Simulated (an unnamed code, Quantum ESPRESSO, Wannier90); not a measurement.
# Ballistic channels from Wannier functions: zigzag Ge chain, bond 2.35 Å, width 0.8 Å, part 4 of 5

Aim: a Wannier model and the conductance steps that follow from it, for this wire: zigzag Ge chain, bond 2.35 Å, width 0.8 Å.

Quantum ESPRESSO 7.5 and Wannier90 3.1.0; plane-wave DFT, PBE, PseudoDojo norm-conserving pseudopotentials; cross-check by the unnamed code with PAW datasets.

So far. Step 2 (SCF with pw.x): The run needed 9 iterations to bring the estimated error under 1e-07 Ry; the largest force on any atom, held or free, is 0.91 eV/Å. Step 6 (Wannier functions and transport): Bands and channels are those of the Wannier model: bands that were not projected, and all outside the frozen window, are missing or only approximate.

## (9) Localisation, bands and conductance, with dist_cutoff = 9.72

Level of this step: maximally localised Wannier functions and ballistic conductance; plane-wave DFT, PBE, PseudoDojo norm-conserving pseudopotentials (Wannier90).

How much does a setting matter? One run is repeated with a change.

The input, wan_w.win:

```
num_wann = 8
num_bands = 28
num_iter = 200
num_print_cycles = 20
conv_tol = 1e-8
conv_window = 5
guiding_centres = true
dis_num_iter = 1500
dis_conv_tol = 1e-8
dis_win_min = -13.5830
dis_win_max = 6.4170
dis_froz_max = -1.0830
search_shells = 120
fermi_energy = -2.5830

transport = true
transport_mode = bulk
one_dim_axis = z
dist_cutoff = 9.72
dist_cutoff_mode = one_dim
tran_win_min = -4.0
tran_win_max = 2.0
tran_energy_step = 0.02

bands_plot = true
bands_num_points = 96
begin kpoint_path
G 0.0 0.0 0.0 Z 0.0 0.0 0.5
end kpoint_path

begin projections
Ge:s;p
end projections

begin unit_cell_cart
ang
  9.0000000000 0.0000000000 0.0000000000
  0.0000000000 8.0000000000 0.0000000000
  0.0000000000 0.0000000000 4.4192759588
end unit_cell_cart

begin atoms_frac
  Ge -0.0444444444 0.0000000000 0.0000000000
  Ge 0.0444444444 0.0000000000 0.5000000000
end atoms_frac

mp_grid = 1 1 8
begin kpoints
  0.0 0.0 0.0000000000
  0.0 0.0 0.1250000000
  0.0 0.0 0.2500000000
  0.0 0.0 0.3750000000
  0.0 0.0 0.5000000000
  0.0 0.0 0.6250000000
  0.0 0.0 0.7500000000
  0.0 0.0 0.8750000000
end kpoints
```

Launch:

```bash
$ OMP_NUM_THREADS=1 wannier90.x wan_w > wan_w.run.log
```

The program printed:

```text
[banner, memory and clock lines left out]
+---------------------------------------------------+
             |                                                   |
             |                   WANNIER90                       |
             |                                                   |
             +---------------------------------------------------+
             |                                                   |
             |        Welcome to the Maximally-Localized         |
             |        Generalized Wannier Functions code         |
             |                             |
             |                                                   |
             |                                                   |
             |  Wannier90 Developer Group:                       |
             |    Giovanni Pizzi    (EPFL)                       |
             |    Valerio Vitale    (Cambridge)                  |
             |    David Vanderbilt  (Rutgers University)         |
             |    Nicola Marzari    (EPFL)                       |
             |    Ivo Souza         (Universidad del Pais Vasco) |
             |    Arash A. Mostofi  (Imperial College London)    |
             |    Jonathan R. Yates (University of Oxford)       |
             |                                                   |
             |  For the full list of Wannier90 3.x authors,      |
             |  please check the code documentation and the      |
             |  README on the GitHub page of the code            |
             |                                                   |
             |                                                   |
             |                                                   |
             |  [ref] "Wannier90 as a community code:            |
             |        new features and applications",            |
             |        165902 (2020).                             |
             |            |
             |                                                   |
             |  in any publications arising from the use of      |
             |                                                   |
             |  [ref] "Maximally Localized Generalised Wannier   |
             |         Functions for Composite Energy Bands"     |
             |         N. Marzari and D. Vanderbilt              |
             |         Phys. Rev. B 56 12847 (1997)              |
             |                                                   |
             |  [ref] "Maximally Localized Wannier Functions     |
             |         for Entangled Energy Bands"               |
             |         I. Souza, N. Marzari and D. Vanderbilt    |
             |         Phys. Rev. B 65 035109 (2001)             |
             |                                                   |
             |                                                   |
             | Copyright (c) 1996-2020                           |
             |        The Wannier90 Developer Group and          |
             |        individual contributors                    |
             |                                                   |
             |      Release: 3.1.0        5th March    2020      |
             |                                                   |
             | This program is free software; you can            |
             | redistribute it and/or modify it under the terms  |
             | of the GNU General Public License as published by |
             | the Free Software Foundation; either version 2 of |
             | the License, or (at your option) any later version|
             |                                                   |
             | This program is distributed in the hope that it   |
             | will be useful, but WITHOUT ANY WARRANTY; without |
             | even the implied warranty of MERCHANTABILITY or   |
             | FITNESS FOR A PARTICULAR PURPOSE. See the GNU     |
             | General Public License for more details.          |
             |                                                   |
             | You should have received a copy of the GNU General|
             | Public License along with this program; if not,   |
             | write to the Free Software Foundation, Inc.,      |
             | 675 Mass Ave, Cambridge, MA 02139, USA.           |
             |                                                   |
             +---------------------------------------------------+
[date or host left out]
             +---------------------------------------------------+

 ******************************************************************************
 * -> Using CODATA 2006 constant values                                       *
 *    (                      *
 * -> Using Bohr value from CODATA                                            *
 ******************************************************************************

 Running in serial (with parallel executable)

                                    ------
                                    SYSTEM
                                    ------

                              Lattice Vectors (Ang)
                    a_1     9.000000   0.000000   0.000000
                    a_2     0.000000   8.000000   0.000000
                    a_3     0.000000   0.000000   4.419276

                   Unit Cell Volume:     318.18787  (Ang^3)

                        Reciprocal-Space Vectors (Ang^-1)
                    b_1     0.698132   0.000000   0.000000
                    b_2     0.000000   0.785398   0.000000
                    b_3     0.000000   0.000000   1.421768

 *----------------------------------------------------------------------------*
 |   Site       Fractional Coordinate          Cartesian Coordinate (Ang)     |
 +----------------------------------------------------------------------------+
 | Ge   1  -0.04444   0.00000   0.00000   |   -0.40000   0.00000   0.00000    |
 | Ge   2   0.04444   0.00000   0.50000   |    0.40000   0.00000   2.20964    |
 *----------------------------------------------------------------------------*
                                ------------
                                K-POINT GRID
                                ------------

             Grid size =  1 x  1 x  8      Total points =    8

 *---------------------------------- MAIN ------------------------------------*
 |  Number of Wannier Functions               :                 8             |
 |  Number of Objective Wannier Functions     :                 8             |
 |  Number of input Bloch states              :                28             |
[...]
Delta: O_D=  0.6715283E-02 O_OD= -0.2652010E+00 O_TOT= -0.2584857E+00 <-- DLTA
 Cycle:     20
[...]
Sum of centres and spreads (  0.000835,  0.000007,  8.838552 )    21.62397958

     20    -0.301E-01     0.6858932762       21.6239795776       0.11  <-- CONV
        O_D=      0.1004253 O_OD=      4.4866254 O_TOT=     21.6239796 <-- SPRD
 Delta: O_D=  0.3227096E-02 O_OD= -0.3328119E-01 O_TOT= -0.3005409E-01 <-- DLTA
 Cycle:     40
[...]
Sum of centres and spreads (  0.000923,  0.000004,  8.838553 )    21.36943124

     40    -0.122E-03     0.0467221154       21.3694312405       0.12  <-- CONV
        O_D=      0.1020974 O_OD=      4.2304049 O_TOT=     21.3694312 <-- SPRD
 Delta: O_D=  0.9607202E-04 O_OD= -0.2180409E-03 O_TOT= -0.1219689E-03 <-- DLTA
 Cycle:     60
[...]
Sum of centres and spreads (  0.000924, -0.000006,  8.838560 )    21.36768131

     60    -0.190E-03     0.0570340600       21.3676813053       0.14  <-- CONV
        O_D=      0.1022696 O_OD=      4.2284828 O_TOT=     21.3676813 <-- SPRD
 Delta: O_D= -0.9407913E-05 O_OD= -0.1809272E-03 O_TOT= -0.1903351E-03 <-- DLTA
 Cycle:     80
[...]
Sum of centres and spreads (  0.000926, -0.000034,  8.838624 )    21.27019292

     80    -0.151E-01     0.8727830732       21.2701929224       0.15  <-- CONV
        O_D=      0.0991619 O_OD=      4.1341021 O_TOT=     21.2701929 <-- SPRD
 Delta: O_D= -0.7140169E-02 O_OD= -0.7986661E-02 O_TOT= -0.1512683E-01 <-- DLTA
 Cycle:    100
[...]
Sum of centres and spreads (  0.001696, -0.000309,  8.838359 )    19.82093308

    100    -0.429E-03     0.1261054638       19.8209330807       0.16  <-- CONV
        O_D=      0.0399388 O_OD=      2.7440654 O_TOT=     19.8209331 <-- SPRD
 Delta: O_D= -0.1193924E-03 O_OD= -0.3100700E-03 O_TOT= -0.4294623E-03 <-- DLTA

 Writing checkpoint file wan_w.chk... done

 Cycle:    120
[...]
Sum of centres and spreads (  0.001056, -0.000584,  8.838549 )    19.81710645

    120    -0.259E-05     0.0079258785       19.8171064460       0.18  <-- CONV
        O_D=      0.0390409 O_OD=      2.7411367 O_TOT=     19.8171064 <-- SPRD
 Delta: O_D=  0.8725112E-05 O_OD= -0.1131689E-04 O_TOT= -0.2591779E-05 <-- DLTA
 Cycle:    140
[...]
Sum of centres and spreads (  0.001034, -0.001261,  8.838552 )    19.81709582

    140    -0.507E-06     0.0021602512       19.8170958178       0.19  <-- CONV
        O_D=      0.0389919 O_OD=      2.7411751 O_TOT=     19.8170958 <-- SPRD
 Delta: O_D= -0.1119087E-04 O_OD=  0.1068347E-04 O_TOT= -0.5074003E-06 <-- DLTA
 Cycle:    160
[...]
Sum of centres and spreads (  0.001035, -0.003677,  8.838553 )    19.81707199

    160    -0.183E-05     0.0083298452       19.8170719867       0.21  <-- CONV
        O_D=      0.0390010 O_OD=      2.7411421 O_TOT=     19.8170720 <-- SPRD
 Delta: O_D= -0.1513628E-05 O_OD= -0.3123496E-06 O_TOT= -0.1825978E-05 <-- DLTA
 Cycle:    180
[...]
Sum of centres and spreads (  0.001044, -0.010350,  8.838552 )    19.81688649

    180    -0.187E-04     0.0182199762       19.8168864862       0.22  <-- CONV
        O_D=      0.0390326 O_OD=      2.7409250 O_TOT=     19.8168865 <-- SPRD
 Delta: O_D= -0.1479008E-04 O_OD= -0.3946467E-05 O_TOT= -0.1873655E-04 <-- DLTA
 Cycle:    200
[...]
Sum of centres and spreads (  0.001114, -0.026764,  8.838546 )    19.81586089

    200    -0.162E-03     0.0427305028       19.8158608858       0.23  <-- CONV
        O_D=      0.0390962 O_OD=      2.7398358 O_TOT=     19.8158609 <-- SPRD
 Delta: O_D= -0.1795863E-04 O_OD= -0.1441861E-03 O_TOT= -0.1621448E-03 <-- DLTA

 Writing checkpoint file wan_w.chk... done

 Final State
  WF centre and spread    1  (  0.130978,  0.021112,  0.000022 )     2.47390186
  WF centre and spread    2  ( -1.024486,  0.005171, -0.693698 )     2.63321139
  WF centre and spread    3  ( -1.025644,  0.005180,  0.693634 )     2.63090781
  WF centre and spread    4  ( -0.378236, -0.042852,  0.000000 )     2.16950434
  WF centre and spread    5  ( -0.130647,  0.028513,  2.209614 )     2.47387492
  WF centre and spread    6  (  1.024967,  0.006934,  2.903430 )     2.63386623
  WF centre and spread    7  (  1.026146,  0.006933,  1.515906 )     2.63172876
  WF centre and spread    8  (  0.378036, -0.057756,  2.209638 )     2.16886558
  Sum of centres and spreads (  0.001114, -0.026764,  8.838546 )    19.81586089

         Spreads (Ang^2)       Omega I      =    17.036928879
        ================       Omega D      =     0.039096233
                               Omega OD     =     2.739835774
    Final Spread (Ang^2)       Omega Total  =    19.815860886

 Writing checkpoint file wan_w.chk... done

 *---------------------------------------------------------------------------*
 |                               PLOTTING                                    |
 *---------------------------------------------------------------------------*

 Translated centres
    translation centre in fractional coordinate:  0.000000  0.000000  0.250000
  WF centre     1  (  0.130978,  0.021112,  0.000022 )
  WF centre     2  ( -1.024486,  0.005171, -0.693698 )
  WF centre     3  ( -1.025644,  0.005180,  0.693634 )
  WF centre     4  ( -0.378236, -0.042852,  0.000000 )
  WF centre     5  ( -0.130647,  0.028513,  2.209614 )
  WF centre     6  (  1.024967,  0.006934,  2.903430 )
  WF centre     7  (  1.026146,  0.006933,  1.515906 )
  WF centre     8  (  0.378036, -0.057756,  2.209638 )

 Calculating interpolated band-structure

 *---------------------------------------------------------------------------*
 |                              TRANSPORT                                    |
 *---------------------------------------------------------------------------*

 Calculation of Quantum Conductance and DoS: bulk mode

 Maximum imaginary part of the real-space Hamiltonian:     0.001571

     Maximum real part of the real-space Hamiltonian at each lattice point
            Lattice point R           Max |H_ij(R)|
                  -5                     0.000000
                  -4                     0.000000
                  -3                     0.018629
                  -2                     0.211034
                  -1                     2.598055
                   0                     4.538299
                   1                     2.598055
                   2                     0.211034
                   3                     0.018629
                   4                     0.000000
                   5                     0.000000

 Number of unit cells inside the principal layer:     3
 Number of Wannier Functions inside the principal layer:    24

 Calculating quantum conductance and density of states... done

 All done: wannier90 exiting
[key lines of the parts left out:]
|  Fermi energy (eV)                         :            -2.583             |
```

The total spread is 19.8 against 19.8 Å². Between −2 and 1.5 eV the channel count differs from the first run's at 3 % of the energies, and at the Fermi level it is 3 against 3. Spreads don't depend on this cutoff; only the transport does.

(Continued in part 5 of 5.)

[Logs are printed without paths, hosts, clocks, repeated set-up lines and the standing remarks that a program may print on its own settings, such as how far it seeks lower states.]

[Hosts, paths, dates, database ids (printed as entryN), source tags and the programs' standing remarks are cut or masked in the printed files.]

[Maps of the electrostatic potential energy from the unnamed code leave out the sawtooth potential of an applied field or a dipole correction, so their vacuum need not be flat; planar profiles and work functions include it.]
